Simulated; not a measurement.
# Simulated STM of 1T-SnO2 on Pd(111), part 3 of 3

Aim: Tersoff-Hamann images and vacuum spectra of 1T-SnO2 on Pd(111).

Plane-wave DFT, PBE-D3(BJ), built-in PAW (the session's first sound run).

So far, work function, upper face (eV): step 2 (relaxation) 5.35; step 3 (band densities for the images) 5.39.

## (4) The same run with other settings

Level of this step: plane-wave DFT, PBE-D3(BJ), built-in PAW; Tersoff-Hamann images.

A run with a changed input: it repeats the earlier run that gave the images with kpoints.mp_grid.grid from [12, 12, 1] to [3, 3, 1]; its output block differs too.

input.yaml reads:

```yaml
crystal:
  lattice:
    - [5.5772036004, 0.0, 0.0]
    - [-2.7886018002, 4.83, 0.0]
    - [0.0, 0.0, 27.8265320234]
  atoms:
    - { symbol: Pd, position: [0.0, 0.0, 0.3054638642] }
    - { symbol: Pd, position: [0.0, 0.5, 0.3054638642] }
    - { symbol: Pd, position: [0.5, 0.0, 0.3054638642] }
    - { symbol: Pd, position: [0.5, 0.5, 0.3054638642] }
    - { symbol: Pd, position: [0.3333333333, 0.1666666667, 0.3861743367] }
    - { symbol: Pd, position: [0.3333333333, 0.6666666667, 0.3861743367] }
    - { symbol: Pd, position: [0.8333333333, 0.1666666667, 0.3861743367] }
    - { symbol: Pd, position: [0.8333333333, 0.6666666667, 0.3861743367] }
    - { symbol: Pd, position: [0.1680201474, 0.3342032875, 0.4655433687] }
    - { symbol: Pd, position: [0.1666666667, 0.8333333333, 0.465325602] }
    - { symbol: Pd, position: [0.6657967125, 0.3338168599, 0.4655433687] }
    - { symbol: Pd, position: [0.6661831401, 0.8319798526, 0.4655433687] }
    - { symbol: Pd, position: [0.000406259, -1.71597e-05, 0.5452746882] }
    - { symbol: Pd, position: [1.71597e-05, 0.5004234187, 0.5452746882] }
    - { symbol: Pd, position: [0.4995765813, -0.000406259, 0.5452746882] }
    - { symbol: Pd, position: [0.5, 0.5, 0.5474519898] }
    - { symbol: O, position: [0.5, 0.5, 0.6342141572] }
    - { symbol: O, position: [0.8333333333, 0.1666666667, 0.6352194911] }
    - { symbol: O, position: [0.1666666667, 0.8333333333, 0.635289653] }
    - { symbol: Sn, position: [0.5000149806, 0.1662079713, 0.6723916749] }
    - { symbol: Sn, position: [0.8337920287, 0.8338070093, 0.6723916749] }
    - { symbol: Sn, position: [0.1661929907, 0.4999850194, 0.6723916749] }
    - { symbol: O, position: [0.5000304063, 0.8317991084, 0.7084693002] }
    - { symbol: O, position: [0.8317687022, 0.4999695937, 0.7084693002] }
    - { symbol: O, position: [0.1682008916, 0.1682312978, 0.7084693002] }
kpoints:
  mp_grid: { grid: [3, 3, 1] }
hamiltonian:
  xc: pbe
  dispersion: d3bj
scf:
  occupations: { method: fermi_dirac, width: 0.05 }
  convergence: { dr2_threshold: 1.0e-09 }
  n_extra_bands: 46
efield:
  axis: 3
  dipole_correction: true
  ramp_position: 0.97
  ramp_width: 0.06
output:
  band_densities: [{ e_range: [-0.7, 0] }, { e_range: [0, 0.7] }]
  write_potential: true
  write_density: true
  volumetric_format: npy
```

Command:

```bash
> dft run input.yaml --threads 4 --pin off --max-ram 12288MiB --backend cpu --events-out ev --progress --plain --runs-dir out
```

Numbers of over 12 decimals in the logs are rounded to 6 here.

The program printed:

```text
[...]
Crystal: 25 atoms, lattice volume = 749.588 Å³
Basis set: ecut = 420 eV, 14733 PW (Γ)
Bands: 229, of which v1, the nominal top of the filled ones, is band 183 counted from 1 (182 counted from 0)
Symmetry: 3 space group operations
[...]
k-points: 3 of 9 (time reversal used)
[...]
SCF iter   1: F=—  HF=-133046.836910 eV  |F-HF|=—  |Δ(HF+E_count)|=         —  Δρ=1.20e-2  dr2=1.39e1  ethr=1.77e-3  p=-0.079 e·Å  D=-1.90e-2 V/Å  ΔV_dip=0.53 eV  dr2_dipole=5.50e0  V_vac-E_F(+/−)=5.39/4.86 eV  ⟨swp⟩=8.0  Hψ=3126  notcnv=0  defer=20
[...]
SCF iter  17: F=-133046.654313 eV  HF=-133046.654313 eV  |F-HF|=4.37e-10  |Δ(HF+E_count)|=    0.00e0  Δρ=1.45e-7  dr2=3.21e-10  ethr=1.00e-12  p=0.006 e·Å  D=1.42e-3 V/Å  ΔV_dip=-0.04 eV  dr2_dipole=1.00e-12  V_vac-E_F(+/−)=5.12/5.16 eV  ⟨swp⟩=2.0  Hψ=1230  notcnv=0
SCF 1 converged in 17 iterations: F = -133046.654313 eV  dr2 = 3.21e-10
[...]
SCF converged after 17 iterations
Free energy (F): -133046.654313 eV
[...]
Internal energy: -133046.261723 eV  (E = F + TS)
E sigma→0 (E₀):  -133046.458018 eV
Entropy (-TS):   -0.392589 eV (-15.704 meV/atom)
Fermi energy:    5.199329 eV
Dipole field:    D = 0.001416 V/Å  (p = 0.005864 e·Å, saw-weighted, corrected)
Work function:   Φ+ = 5.1164 eV   Φ− = 5.1557 eV
[...]
--- Band table (eV) ---
  k-point 0: bands = [... 179 lower, 5.2965, 5.2975, 5.4816, 5.4816, 5.5065, 5.5354, 5.5354, 5.5391, ... 42 higher]
  k-point 1: bands = [... 179 lower, 5.0271, 5.1597, 5.1657, 5.1793, 5.2061, 5.2452, 5.3612, 5.3651, ... 42 higher]
  k-point 2: bands = [... 179 lower, 4.9884, 5.0217, 5.0230, 5.0396, 5.0419, 5.0464, 5.0598, 5.2025, ... 42 higher]
--- Band densities, each state counted as filled ---
  window                                       electrons  max residual (eV)  cut levels
  e_range: [-0.7, 0]                           28.000000             1.1e-6           0
  e_range: [0, 0.7]                            10.000000             1.4e-5           0
```

Run time: 23 s. Hardware: 4 threads of Intel Xeon Platinum 8375C at 2.90GHz (Ice Lake), shared host; peak memory 2.4 GiB.

```csv
quantity,this run,earlier run,difference
"work function, upper face (eV)",5.116,5.386,-0.27
"work function, lower face (eV)",5.156,5.248,-0.093
dipole along the normal (e·Å),0.005864,-0.02044,0.026
decay constant at -0.7 V (Å⁻¹),1.276,1.223,0.053
"corrugation at -0.7 V, setpoint from 3.5 Å (Å)",0.1440,0.04910,0.095
decay constant at +0.7 V (Å⁻¹),1.188,1.162,0.026
"corrugation at +0.7 V, setpoint from 3.5 Å (Å)",0.07306,0.04657,0.026
```

What moves beyond 0.01 in its unit (for the dipole 0.5 % and 5e-5 e·Å, for corrugations under 0.1 Å a tenth of their size): dipole along the normal (+0.0263 e·Å), work function, upper face (-0.269 eV), corrugation at -0.7 V, setpoint from 3.5 Å (+0.0949 Å), work function, lower face (-0.0927 eV) and corrugation at +0.7 V, setpoint from 3.5 Å (+0.0265 Å), among others.

The change shows in the results, which are not taken further.

## (5) The same run with other settings

Another changed input: it repeats the earlier run that gave the images with scf.mixing.preconditioner to resta and total_charge to -1; its output block differs too.

input.yaml, as its differences from that of step 4:

```diff
@@ -32,3 +32,3 @@
 kpoints:
-  mp_grid: { grid: [3, 3, 1] }
+  mp_grid: { grid: [12, 12, 1] }
 hamiltonian:
@@ -40,2 +40,3 @@
   n_extra_bands: 46
+  mixing: { preconditioner: resta }
 efield:
@@ -50 +51,2 @@
   volumetric_format: npy
+total_charge: -1
```

The program printed:

```text
Error: efield: with total_charge ≠ 0 without external_charges — the saw-weighted dipole of a charged cell depends on the ramp position (the isolated-slab reference a dipole correction restores does not exist for a charged slab), so the field energy is ill-defined under the jellium convention; neutralise the cell or drop the efield: block, which crystal.periodic lets a charged slab do
```

Wall time 0.03 s (4 threads); peak memory 0.043 GiB.

The input was rejected at the start.

The program's message: “Error: efield: with total_charge ≠ 0 without external_charges — the saw-weighted dipole of a charged cell depends on the ramp position (the isolated-slab reference a dipole correction restores does no …”

## (6) Results

| Quantity | Value |
| --- | --- |
| work function | 5.39 eV |
| filled states, sample bias -0.2 V, setpoint the mean density at 3.5 Å | corrugation 0.066 Å, highest over O |
| filled states, sample bias -0.7 V, setpoint the mean density at 3.5 Å | corrugation 0.049 Å, highest over O |
| filled states, sample bias -1.5 V, setpoint the mean density at 3.5 Å | corrugation 0.050 Å, highest over O |
| empty states, sample bias +0.2 V, setpoint the mean density at 3.5 Å | corrugation 0.054 Å, highest over O |
| empty states, sample bias +0.7 V, setpoint the mean density at 3.5 Å | corrugation 0.047 Å, highest over O |
| empty states, sample bias +1.5 V, setpoint the mean density at 3.5 Å | corrugation 0.055 Å, highest over O |

What this shows: The bright spots lie over O in the filled states and over O in the empty states, with corrugations from 0.047 to 0.066 Å. Between 3 and 5 Å the density falls as exp(−2κz) with κ from 1.13 to 1.24 Å⁻¹, so the current drops by a factor of 9.7 to 12 per ångström. The Tersoff-Hamann model takes an s-wave tip and leaves out forces between tip and sample. The metal is strained in the plane to fit the layer, and one registry was run. Spin-orbit coupling is left out, which matters for the bands of elements this heavy.

[Logs are printed without paths, hosts, clocks, repeated set-up lines and the standing remarks that a program may print on its own settings, such as how far it seeks lower states.]

[Hosts, paths, dates, database ids (printed as entryN), source tags and the programs' standing remarks are cut or masked in the printed files.]
